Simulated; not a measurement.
# Charge trapping in a frame of liquid (Cs,K,Na)Cl from 1000 K (282 atoms), part 3 of 4

Aim: add and remove one electron in a frame of liquid (Cs,K,Na)Cl from 1000 K (282 atoms), with atoms held and relaxed, and read trapping energy and localisation.

Kohn-Sham DFT, LDA, PAW (set soft_2), plane waves.

The cell: 39 Cs, 34 K, 68 Na and 141 Cl. The starting topology of bonds comes from the classical model. The ion parameters were fitted for water, not for melts. Only the Γ point is sampled, in a cell whose shortest periodic width is 23 Å. The levels lack spin–orbit coupling.

So far. Step 3 (Relaxation): The relaxation converged after 63 steps, 35.7 eV below its start, with a largest force component of 0.056 eV/Å. Step 5 (An extra electron, atoms held): An extra electron, atoms held: the energy stands 3.14 eV above that of the reference. An odd electron should give 1 μB; this run ended with the carrier shared between both spins.

## Step 6: An extra electron, atoms relaxed

The atoms now respond to the charge; the energy gained comes from screening by the atoms, from trapping if the charge localises, and from any strain left in the reference.

File input.yaml:

```yaml
crystal:
  lattice:
    - [22.61973, 0.0, 0.0]
    - [0.0, 22.61973, 0.0]
    - [0.0, 0.0, 22.61973]
  atoms:
    [... the 282 atom lines of step 4 ...]
total_charge: -1
kpoints:
  mp_grid: { grid: [1, 1, 1] }
hamiltonian:
  xc: lda
scf:
  occupations: { method: fermi_dirac, width: 0.01 }
  lower_state_search: "off"
output:
  forces: true
magnetization:
  spin_polarized: true
  initial_magnetization: 1
relax:
  f_tol: 0.05
  max_steps: 90
```

Command:

```sh
$ dft run input.yaml --threads 5 --pin off --max-ram 76800MiB --backend cuda --events-out ev --progress --plain --runs-dir out
```

Numbers of over 12 decimals in the logs are rounded to 6 here.

What it wrote:

```text
[...]
GPU FFT provider: cuFFT
GPU libraries: cuBLAS 13.8.2, cuFFT 12.4.0, cuSOLVER 12.3.4
Crystal: 282 atoms, lattice volume = 11573.434 Å³
Basis set: ecut = 420 eV, 226375 PW (Γ)
Bands: 1411, of which v1, the nominal top of the filled ones, is band 1129 counted from 1 (1128 counted from 0)
Symmetry: 1 space group operations
[...]
k-points: 1
[...]
Starting moments: Σ|m| = 1 μB on 282 of 282 sites
[...]
GPU buffer pool allocated for 4096000 grid points (all kernels)
[...]
SCF iter   1: F=—  HF=-513120.633511 eV  |F-HF|=—  |Δ(HF+E_count)|=         —  Δρ=2.09e-2 (↑2.07e-2 ↓2.09e-2)  dr2=2.99e2  dr2_m=2.64e-3  M=1.000 μB ∫|m|=1.003 μB  β_m=1.00  ethr=3.10e-3  ⟨swp⟩=7.0  Hψ=13046  notcnv=0  defer=490
[...]
SCF iter   2: F=—  HF=-513040.934630 eV  |F-HF|=—  |Δ(HF+E_count)|=         —  Δρ=1.15e-2 (↑1.15e-2 ↓1.15e-2)  dr2=1.08e2  dr2_m=4.29e-4  M=0.416 μB ∫|m|=0.464 μB  β_m=0.30  ethr=3.10e-3  ⟨swp⟩=2.0  Hψ=5310  notcnv=0  defer=554
[...]
SCF iter   7: F=—  HF=-512992.570824 eV  |F-HF|=—  |Δ(HF+E_count)|=   4.85e-3  Δρ=8.30e-5 (↑8.30e-5 ↓8.17e-5)  dr2=2.38e-3  dr2_m=3.52e-5  M=0.075 μB ∫|m|=0.095 μB  β_m=0.30  ethr=1.53e-6  ⟨swp⟩=2.5  Hψ=5093  notcnv=0  defer=552
[...]
SCF iter  10: F=-512992.571941 eV  HF=-512992.571941 eV  |F-HF|=3.39e-7  |Δ(HF+E_count)|=   1.03e-5  Δρ=3.12e-6 (↑3.12e-6 ↓3.00e-6)  dr2=6.77e-6  dr2_m=3.70e-7  M=0.021 μB ∫|m|=0.025 μB  ethr=1.92e-9  ⟨swp⟩=3.0  Hψ=6652  notcnv=0
[...]
SCF 1 converged in 10 iterations: F = -512992.571941 eV  dr2 = 6.77e-6
[...]
relax step   1: F+E_penalty+E_count = -512992.57194092 eV  Δ(F+E_penalty+E_count) = +0.000e0 eV  max|allowed force component| = 5.490e-2 eV/Å  Δτ_max = 0.0000 Å  (10 SCF iters, dr2 threshold 6.25e-5 eV, accepted)
[...]
relax step   2: F+E_penalty+E_count = -512992.59239371 eV  Δ(F+E_penalty+E_count) = -2.045e-2 eV  max|allowed force component| = 3.359e-2 eV/Å  Δτ_max = 0.0325 Å  (8 SCF iters, accepted)
[...]
relax step   3: F+E_penalty+E_count = -512992.60712660 eV  Δ(F+E_penalty+E_count) = -1.473e-2 eV  max|allowed force component| = 2.958e-2 eV/Å  Δτ_max = 0.0651 Å  (8 SCF iters, accepted)
[...]
relax step   4: F+E_penalty+E_count = -512992.62335077 eV  Δ(F+E_penalty+E_count) = -1.622e-2 eV  max|allowed force component| = 3.698e-2 eV/Å  Δτ_max = 0.1169 Å  (8 SCF iters, accepted)
[...]
relax step   5: F+E_penalty+E_count = -512992.65548654 eV  Δ(F+E_penalty+E_count) = -3.214e-2 eV  max|allowed force component| = 4.998e-2 eV/Å  Δτ_max = 0.1946 Å  (8 SCF iters, accepted)
SCF converged after 8 iterations
Magnetization: -0.0000 μB (1128.5000 up, 1128.5000 down)
Absolute magnetization: 0.0000 μB (∫|ρ↑−ρ↓|, with the PAW one-centre terms)
[...]
Per-site moments (μB) at R_I (Å): [(-2.43190141302194e-9, 1.335606), (-1.4955562347044394e-10, 1.396117), (1.4848791453314254e-9, 1.347496), (-1.6009957232497996e-9, 1.333808), (-1.6743624745414106e-9, 1.381892), [...]
Free energy (F): -512992.655487 eV
[...]
Internal energy: -512992.641624 eV  (E = F + TS)
E sigma→0 (E₀):  -512992.648555 eV
Entropy (-TS):   -0.013863 eV (-0.049 meV/atom)
Fermi energy:    3.134162 eV
[...]
Σ components = -512992.655487   (vs F -512992.655487, Δ=0.00e0)
--- Forces (eV/Å), atoms counted from 1 ---
  atom   1  Cs    -0.00587614    -0.00231831    -0.00761365
  atom   2  Cs    -0.00151120     0.00043715    -0.00466641
  atom   3  Cs    -0.00366936    -0.00968269    -0.00572036
  atom   4  Cs     0.02179036    -0.00656987     0.01643398
[...]
atom 282  Cl    -0.00262211     0.00411206    -0.01071466
  max |Σ_I F_I| component: 1.56e-4 eV/Å
--- Relaxed structure (5 steps of the walk, 5 accepted, 0 SCFs on fresh bases) ---
  F+E_penalty+E_count = -512992.65548654 eV   max|allowed force component| = 4.998e-2 eV/Å
  atoms:
    - { symbol: Cs, position: [0.675741, 0.750836, 0.658819] }
    - { symbol: Cs, position: [0.704647, 0.399004, 0.759143] }
    - { symbol: Cs, position: [0.136462, 0.580091, 0.836718] }
    - { symbol: Cs, position: [0.772045, 0.512559, 0.356413] }
[...]
- { symbol: Cl, position: [0.247761, 0.758394, 0.222558] }
```

Wall time 49 s (1 × NVIDIA H100 80GB HBM3 with 5 threads of AMD EPYC 7R13 (Zen 3), shared host); peak memory 3.4 GiB; 2 min of CPU time.

That memory is the host's; the program planned 59 GiB on the GPU.

The relaxation converged after 5 steps, 0.0835 eV below its start, with a largest force component of 0.050 eV/Å.

An extra electron, atoms relaxed: the energy stands 3.06 eV above that of the reference. An odd electron should give 1 μB; this run ended with the carrier shared between both spins.

## Step 7: An extra electron, levels at the relaxed geometry

A single point at the new geometry gives levels and spin density.

File input.yaml:

```yaml
crystal:
  lattice:
    - [22.61973, 0.0, 0.0]
    - [0.0, 22.61973, 0.0]
    - [0.0, 0.0, 22.61973]
  atoms:
    - { symbol: Cs, position: [0.67574, 0.75084, 0.65882] }
    - { symbol: Cs, position: [0.70465, 0.399, 0.75914] }
    - { symbol: Cs, position: [0.13646, 0.58009, 0.83672] }
    - { symbol: Cs, position: [0.77205, 0.51256, 0.35641] }
    - { symbol: Cs, position: [0.2158, 0.92411, 0.62815] }
    - { symbol: Cs, position: [0.86604, 0.64566, 0.85969] }
    [... 270 atom lines left out ...]
    - { symbol: Cl, position: [0.54183, 0.3233, 0.2221] }
    - { symbol: Cl, position: [0.51995, 0.91437, 0.71647] }
    - { symbol: Cl, position: [0.55712, 0.06387, 0.67736] }
    - { symbol: Cl, position: [0.24587, 0.03526, 0.39711] }
    - { symbol: Cl, position: [0.83114, 0.54367, 0.22394] }
    - { symbol: Cl, position: [0.24776, 0.75839, 0.22256] }
total_charge: -1
kpoints:
  mp_grid: { grid: [1, 1, 1] }
hamiltonian:
  xc: lda
scf:
  occupations: { method: fermi_dirac, width: 0.01 }
  lower_state_search: "off"
output:
  forces: true
  stress: true
  populations: true
  dos:
    method: { smearing: { sigma: 0.08 } }
    de: 0.1
    projected: { site_lists: { Cl: [Cl], Cs: [Cs], K: [K], Na: [Na] } }
  eigenvalues: true
  write_density: true
  write_potential: true
  volumetric_format: npy
magnetization:
  spin_polarized: true
  initial_magnetization: 1
```

What it wrote:

```text
[...]
GPU FFT provider: cuFFT
GPU libraries: cuBLAS 13.8.2, cuFFT 12.4.0, cuSOLVER 12.3.4
Crystal: 282 atoms, lattice volume = 11573.434 Å³
Basis set: ecut = 420 eV, 226375 PW (Γ)
Bands: 1411, of which v1, the nominal top of the filled ones, is band 1129 counted from 1 (1128 counted from 0)
Symmetry: 1 space group operations
[...]
k-points: 1
[...]
Starting moments: Σ|m| = 1 μB on 282 of 282 sites
[...]
GPU buffer pool allocated for 4096000 grid points (all kernels)
[...]
SCF iter   1: F=—  HF=-513120.562213 eV  |F-HF|=—  |Δ(HF+E_count)|=         —  Δρ=2.09e-2 (↑2.07e-2 ↓2.09e-2)  dr2=2.98e2  dr2_m=2.50e-3  M=1.000 μB ∫|m|=1.003 μB  β_m=1.00  ethr=3.10e-3  ⟨swp⟩=7.0  Hψ=13042  notcnv=0  defer=482
[...]
SCF iter   2: F=—  HF=-513040.960621 eV  |F-HF|=—  |Δ(HF+E_count)|=         —  Δρ=1.15e-2 (↑1.15e-2 ↓1.15e-2)  dr2=1.08e2  dr2_m=3.55e-4  M=0.392 μB ∫|m|=0.441 μB  β_m=0.30  ethr=3.10e-3  ⟨swp⟩=2.0  Hψ=5310  notcnv=0  defer=554
[...]
SCF iter   7: F=—  HF=-512992.657241 eV  |F-HF|=—  |Δ(HF+E_count)|=   7.94e-3  Δρ=8.13e-5 (↑8.13e-5 ↓8.01e-5)  dr2=2.39e-3  dr2_m=2.31e-5  M=0.083 μB ∫|m|=0.104 μB  β_m=0.30  ethr=1.57e-6  ⟨swp⟩=3.0  Hψ=4554  notcnv=0  defer=552
[...]
SCF iter   9: F=—  HF=-512992.659163 eV  |F-HF|=—  |Δ(HF+E_count)|=   6.70e-4  Δρ=8.56e-6 (↑8.56e-6 ↓8.31e-6)  dr2=9.12e-5  dr2_m=9.55e-7  M=0.036 μB ∫|m|=0.043 μB  β_m=0.51  ethr=4.54e-8  ⟨swp⟩=3.5  Hψ=3932  notcnv=0  defer=552
[...]
SCF iter  14: F=-512992.655491 eV  HF=-512992.655491 eV  |F-HF|=8.60e-8  |Δ(HF+E_count)|=   6.60e-7  Δρ=2.98e-7 (↑2.98e-7 ↓2.87e-7)  dr2=1.17e-8  dr2_m=8.04e-9  M=0.004 μB ∫|m|=0.005 μB  β_m=0.69  ethr=1.00e-12  ⟨swp⟩=4.0  Hψ=14384  notcnv=0
SCF iter  15: F=-512992.655491 eV  HF=-512992.655491 eV  |F-HF|=6.05e-9  |Δ(HF+E_count)|=   1.77e-7  Δρ=1.00e-7 (↑1.00e-7 ↓9.65e-8)  dr2=3.69e-9  dr2_m=8.31e-10  M=0.001 μB ∫|m|=0.002 μB  ethr=1.00e-12  ⟨swp⟩=4.5  Hψ=13810  notcnv=0
[...]
SCF 1 converged in 15 iterations: F = -512992.655491 eV  dr2 = 3.69e-9
[...]
SCF converged after 15 iterations
Magnetization: 0.0013 μB (1128.5007 up, 1128.4993 down)
Absolute magnetization: 0.0015 μB (∫|ρ↑−ρ↓|, with the PAW one-centre terms)
[...]
Per-site moments (μB) at R_I (Å): [(3.8284167968183665e-7, 1.335621), (6.552821590166084e-7, 1.396164), (3.3629116552970586e-7, 1.347557), (3.5482809810438214e-7, 1.333892), (2.6396244124259606e-7, 1.381877), [...]
Free energy (F): -512992.655491 eV
[...]
Internal energy: -512992.641628 eV  (E = F + TS)
E sigma→0 (E₀):  -512992.648560 eV
Entropy (-TS):   -0.013863 eV (-0.049 meV/atom)
Fermi energy:    3.134173 eV
[...]
Σ components = -512992.655491   (vs F -512992.655491, Δ=0.00e0)
--- Forces (eV/Å), atoms counted from 1 ---
  atom   1  Cs    -0.00588074    -0.00240961    -0.00764231
  atom   2  Cs    -0.00158896     0.00054749    -0.00446876
  atom   3  Cs    -0.00347823    -0.00965848    -0.00574483
  atom   4  Cs     0.02148306    -0.00673777     0.01662307
[...]
atom 282  Cl    -0.00256011     0.00444636    -0.01104013
  max |Σ_I F_I| component: 1.43e-4 eV/Å
--- Stress (GPa, compression-positive) ---
       -1.003429      -0.060687      -0.006415
       -0.060687      -0.915618      -0.011073
       -0.006415      -0.011073      -0.963753
  P = ⅓ Tr σ = -0.9609 GPa (-9.609 kbar)
--- Band table (eV) ---
[...]
--- Löwdin populations: 282 sites ---
  site symbol       q [e]    m [muB]
     0     Cs      8.1746     0.0000
     1     Cs      8.1928     0.0000
     2     Cs      8.1685     0.0000
[...]
281     Cl      7.7398     0.0000
  spilling = 0.003909 (of n_electrons = 2257.000000)
```

Wall time 32 s (1 × NVIDIA H100 80GB HBM3 with 5 threads); peak memory 3.8 GiB; 66 s of CPU time.

That memory is the host's; the program planned 60.1 GiB on the GPU.

An extra electron, levels at the relaxed geometry: the energy stands 3.06 eV above that of the reference. An odd electron should give 1 μB; this run ended with the carrier shared between both spins.

The levels nearest the highest filled one (over half full), pooled over k-points and spins:

| level less the highest filled one (eV) | occupation |
| --- | --- |
| -3.75 | 1 |
| -3.68 | 1 |
| -3.68 | 1 |
| 0 | 0.501 |
| 1.0e-4 | 0.499 |
| 0.438 | 0 |
| 0.438 | 0 |
| 0.446 | 0 |

## Step 8: Neutral at the geometry of the electron

The neutral cell at the new geometry gives the energy of that geometry without the charge.

File input.yaml:

```yaml
crystal:
  lattice:
    - [22.61973, 0.0, 0.0]
    - [0.0, 22.61973, 0.0]
    - [0.0, 0.0, 22.61973]
  atoms:
    [... the 282 atom lines of step 7 ...]
kpoints:
  mp_grid: { grid: [1, 1, 1] }
hamiltonian:
  xc: lda
scf:
  occupations: { method: gaussian, width: 0.025 }
output:
  forces: true
  stress: true
  populations: true
  dos:
    method: { smearing: { sigma: 0.08 } }
    de: 0.1
    projected: { site_lists: { Cl: [Cl], Cs: [Cs], K: [K], Na: [Na] } }
  eigenvalues: true
```

What it wrote:

```text
[...]
GPU FFT provider: cuFFT
GPU libraries: cuBLAS 13.8.2, cuFFT 12.4.0, cuSOLVER 12.3.4
Crystal: 282 atoms, lattice volume = 11573.434 Å³
Basis set: ecut = 420 eV, 226375 PW (Γ)
Bands: 1410, of which v1, the nominal top of the filled ones, is band 1128 counted from 1 (1127 counted from 0)
Symmetry: 1 space group operations
[...]
k-points: 1
[...]
GPU buffer pool allocated for 4096000 grid points (all kernels)
[...]
SCF iter   1: F=—  HF=-512996.873527 eV  |F-HF|=—  |Δ(HF+E_count)|=         —  Δρ=5.11e-3  dr2=2.94e0  ethr=1.77e-3  ⟨swp⟩=7.0  Hψ=5848  notcnv=0  defer=208
[...]
SCF iter   8: F=—  HF=-512995.772919 eV  |F-HF|=—  |Δ(HF+E_count)|=   3.89e-6  Δρ=1.09e-6  dr2=2.57e-7  ethr=6.23e-11  ⟨swp⟩=3.0  Hψ=2806  notcnv=0  defer=275
SCF iter   9: F=-512995.772920 eV  HF=-512995.772920 eV  |F-HF|=1.29e-7  |Δ(HF+E_count)|=   7.64e-7  Δρ=3.17e-7  dr2=2.38e-8  ethr=4.43e-12  ⟨swp⟩=17.0  Hψ=8666  notcnv=0
SCF 1 converged in 9 iterations: F = -512995.772920 eV  dr2 = 2.38e-8
[...]
SCF converged after 9 iterations
Free energy (F): -512995.772920 eV
[...]
Internal energy: -512995.772920 eV  (E = F + TS)
E sigma→0 (E₀):  -512995.772920 eV
Fermi energy:    1.303972 eV
[...]
Σ components = -512995.772920   (vs F -512995.772920, Δ=0.00e0)
--- Forces (eV/Å), atoms counted from 1 ---
  atom   1  Cs    -0.02328724    -0.00629628    -0.02466216
  atom   2  Cs    -0.01063347     0.00064391    -0.01746323
  atom   3  Cs     0.01093164    -0.02375053    -0.01611863
  atom   4  Cs     0.00691732    -0.01770683     0.02248886
[...]
atom 282  Cl    -0.01969590     0.00902337    -0.01892563
  max |Σ_I F_I| component: 9.02e-5 eV/Å
--- Stress (GPa, compression-positive) ---
       -0.992276      -0.061056      -0.005855
       -0.061056      -0.902177      -0.010596
       -0.005855      -0.010596      -0.950791
  P = ⅓ Tr σ = -0.9484 GPa (-9.484 kbar)
--- Band table (eV) ---
[...]
--- Löwdin populations: 282 sites ---
  site symbol       q [e]
     0     Cs      8.1606
     1     Cs      8.1848
     2     Cs      8.1531
[...]
281     Cl      7.7388
  spilling = 0.003893 (of n_electrons = 2256.000000)
```

Elapsed: 14 s, on 1 × NVIDIA H100 80GB HBM3 with 5 threads; peak memory 3.7 GiB.

That memory is the host's; the program planned 35.8 GiB on the GPU.

Neutral at the geometry of the electron: the energy stands 0.0605 eV below that of the reference.

## Step 9: An extra hole, atoms held

The electron count changes by one with the atoms held: a vertical process, on a uniform background, with spin and a narrow Fermi–Dirac smearing. Its energy against the neutral cell hangs on the program's zero of potential.

Edit input.yaml of step 8 so:

```diff
@@ -6,3 +6,4 @@
   atoms:
-    [... the 282 atom lines of step 7 ...]
+    [... the 282 atom lines of step 4 ...]
+total_charge: 1
 kpoints:
@@ -12,3 +13,4 @@
 scf:
-  occupations: { method: gaussian, width: 0.025 }
+  occupations: { method: fermi_dirac, width: 0.01 }
+  lower_state_search: "off"
 output:
@@ -22 +24,7 @@
   eigenvalues: true
+  write_density: true
+  write_potential: true
+  volumetric_format: npy
+magnetization:
+  spin_polarized: true
+  initial_magnetization: 1
```

What it wrote:

```text
[...]
GPU FFT provider: cuFFT
GPU libraries: cuBLAS 13.8.2, cuFFT 12.4.0, cuSOLVER 12.3.4
Crystal: 282 atoms, lattice volume = 11573.434 Å³
Basis set: ecut = 420 eV, 226375 PW (Γ)
Bands: 1410, of which v1, the nominal top of the filled ones, is band 1128 counted from 1 (1127 counted from 0)
Symmetry: 1 space group operations
[...]
k-points: 1
[...]
Starting moments: Σ|m| = 1 μB on 282 of 282 sites
[...]
GPU buffer pool allocated for 4096000 grid points (all kernels)
[...]
SCF iter   1: F=—  HF=-513126.422107 eV  |F-HF|=—  |Δ(HF+E_count)|=         —  Δρ=2.14e-2 (↑2.09e-2 ↓2.14e-2)  dr2=3.09e2  dr2_m=2.79e-1  M=1.000 μB ∫|m|=1.066 μB  β_m=1.00  ethr=3.10e-3  ⟨swp⟩=7.0  Hψ=13032  notcnv=0  defer=476
[...]
SCF iter   2: F=—  HF=-513042.419882 eV  |F-HF|=—  |Δ(HF+E_count)|=         —  Δρ=1.17e-2 (↑1.16e-2 ↓1.17e-2)  dr2=1.08e2  dr2_m=2.26e-1  M=0.034 μB ∫|m|=0.168 μB  β_m=0.30  ethr=3.10e-3  ⟨swp⟩=2.0  Hψ=5306  notcnv=0  defer=554
[...]
SCF iter  12: F=—  HF=-512994.953279 eV  |F-HF|=—  |Δ(HF+E_count)|=   4.45e-2  Δρ=1.45e-3 (↑1.41e-3 ↓1.45e-3)  dr2=3.39e0  dr2_m=1.26e-3  M=0.004 μB ∫|m|=0.018 μB  β_m=0.30  ethr=3.50e-5  ⟨swp⟩=3.5  Hψ=4257  notcnv=0  defer=550
[...]
SCF iter  14: F=—  HF=-512995.069963 eV  |F-HF|=—  |Δ(HF+E_count)|=   3.84e-2  Δρ=1.20e-3 (↑1.18e-3 ↓1.20e-3)  dr2=2.38e0  dr2_m=5.27e-4  M=0.003 μB ∫|m|=0.013 μB  β_m=0.21  ethr=3.50e-5  ⟨swp⟩=4.0  Hψ=3860  notcnv=0  defer=550
[...]
SCF iter  79: F=—  HF=-512994.916698 eV  |F-HF|=—  |Δ(HF+E_count)|=   1.25e-8  Δρ=1.19e-6 (↑2.62e-7 ↓1.19e-6)  dr2=4.84e-7  dr2_m=4.61e-8  M=0.753 μB ∫|m|=0.783 μB  β_m=0.18  ethr=1.39e-11  ⟨swp⟩=2.0  Hψ=3593  notcnv=0  defer=550
SCF iter  80: F=-512994.916698 eV  HF=-512994.916698 eV  |F-HF|=6.80e-8  |Δ(HF+E_count)|=   2.11e-8  Δρ=6.05e-7 (↑2.47e-7 ↓6.05e-7)  dr2=9.03e-8  dr2_m=1.59e-8  M=0.753 μB ∫|m|=0.783 μB  ethr=4.43e-12  ⟨swp⟩=21.0  Hψ=22813  notcnv=0
SCF 1 converged in 80 iterations: F = -512994.916698 eV  dr2 = 9.03e-8
[...]
SCF converged after 80 iterations
Magnetization: 0.7532 μB (1127.8766 up, 1127.1234 down)
Absolute magnetization: 0.7830 μB (∫|ρ↑−ρ↓|, with the PAW one-centre terms)
[...]
Per-site moments (μB) at R_I (Å): [(0.000150759, 1.333463), (-2.7721970212600535e-6, 1.393042), (5.998762906635888e-5, 1.355194), (9.523962243943583e-6, 1.346509), (8.507528119348308e-5, 1.373253), [...]
Free energy (F): -512994.916698 eV
[...]
Internal energy: -512994.883166 eV  (E = F + TS)
E sigma→0 (E₀):  -512994.899932 eV
Entropy (-TS):   -0.033532 eV (-0.119 meV/atom)
Fermi energy:    -0.891976 eV
[...]
Σ components = -512994.916698   (vs F -512994.916698, Δ=0.00e0)
--- Forces (eV/Å), atoms counted from 1 ---
  atom   1  Cs     0.00881371     0.00101041     0.00185088
  atom   2  Cs     0.01291237     0.01424834     0.03527353
  atom   3  Cs     0.00749579     0.02370280     0.01237045
  atom   4  Cs    -0.03307844     0.02107139    -0.02556601
[...]
atom 282  Cl     0.00959924    -0.00977370     0.01116986
  max |Σ_I F_I| component: 7.04e-5 eV/Å
--- Stress (GPa, compression-positive) ---
       -0.952416      -0.062244      -0.005507
       -0.062244      -0.871357      -0.012047
       -0.005507      -0.012047      -0.922370
  P = ⅓ Tr σ = -0.9154 GPa (-9.154 kbar)
--- Band table (eV) ---
[...]
--- Löwdin populations: 282 sites ---
  site symbol       q [e]    m [muB]
     0     Cs      8.1587     0.0001
     1     Cs      8.1837    -0.0000
     2     Cs      8.1536     0.0000
[...]
281     Cl      7.7003     0.0501
  spilling = 0.003848 (of n_electrons = 2255.000000)
```

Run time: 53 s. Hardware: 1 × NVIDIA H100 80GB HBM3 with 5 threads; peak memory 3.9 GiB.

That memory is the host's; the program planned 60 GiB on the GPU.

An extra hole, atoms held: the energy stands 0.796 eV above that of the reference, with a moment of 0.75 μB.

The levels nearest the highest filled one (over half full), pooled over k-points and spins:

| level less the highest filled one (eV) | occupation |
| --- | --- |
| -0.0147 | 0.93 |
| -0.0081 | 0.874 |
| -0.0017 | 0.785 |
| 0 | 0.754 |
| 4.09 | 0 |
| 4.09 | 0 |
| 4.52 | 0 |
| 4.52 | 0 |

Spin density in the bc plane at fractional x = 0.113, with atoms of Cs and K and Na and Cl within 0.2 Å of it.

Ten even steps from '0' (-0.01 × 1e-3 e/Å³) to '9' (2.41 × 1e-3 e/Å³), each cell a mean:
```
0000000000000000000000000000000000000000000000
0000000000000000000000000000000000000000000000
0000000000000000000000000000000000000000000000
0000000000000000000000000000000000000000000000
0000000000000000000000000000000000000000000000
0000000000000000000000000000000000000000000000
0000000000000000000000000000000000000000000000
0000000000000000000000121000000000000000000000
0000000000000000000000242000000000000000000000
0000000000000000000000000000000000000000000000
3100000000000000000000000000000000000000000000
4100000000000000000000000000000000000000000000
0000000000000000000000000000000000000000000000
0000000000000000000000000000000000000000000000
0000000000000000000000000000000000000000000000
0000000000000000000000000000000000000000000000
0000000000000000000000000000000000000012100000
0000000000000000000000000000000000000279432000
0000000000000000000000000000000000000001463100
0000000000000000000000000000000000000000000000
0000000000000000000000000000000000000000000000
0000000000000000000000000000000000000000000000
0000000000000000000000000000000000000000000000
0000000000000000000000000000000000000000000000
```
Columns run along b (16.0 Å, from fractional 0.04 to 0.74 of the cell), rows up along c (22.6 Å). Atoms in or near the plane, at fractional coordinates: K at (0.20, 0.39), K at (0.29, 0.72), Cl at (0.43, 0.80), Cl at (0.64, 0.25).

## Step 10: An extra hole, atoms relaxed

The atoms now respond to the charge; the energy gained comes from screening by the atoms, from trapping if the charge localises, and from any strain left in the reference.

Input and log are left out; they have the form of those shown for this kind of step.

Wall time 4.1 min (1 × NVIDIA H100 80GB HBM3 with 5 threads of AMD EPYC 7R13 (Zen 3), shared host); peak memory 3.5 GiB.

That memory is the host's; the program planned 59 GiB on the GPU.

The relaxation was stopped at its limit after 11 steps, 0.608 eV below its start, with a largest force component of 0.11 eV/Å.

An extra hole, atoms relaxed: the energy stands 0.188 eV above that of the reference.

[end of part 3 of 4]

[Logs are printed without paths, hosts, clocks, repeated set-up lines and the standing remarks that a program may print on its own settings, such as how far it seeks lower states.]

[Hosts, paths, dates, database ids (printed as entryN), source tags and the programs' standing remarks are cut or masked in the printed files.]
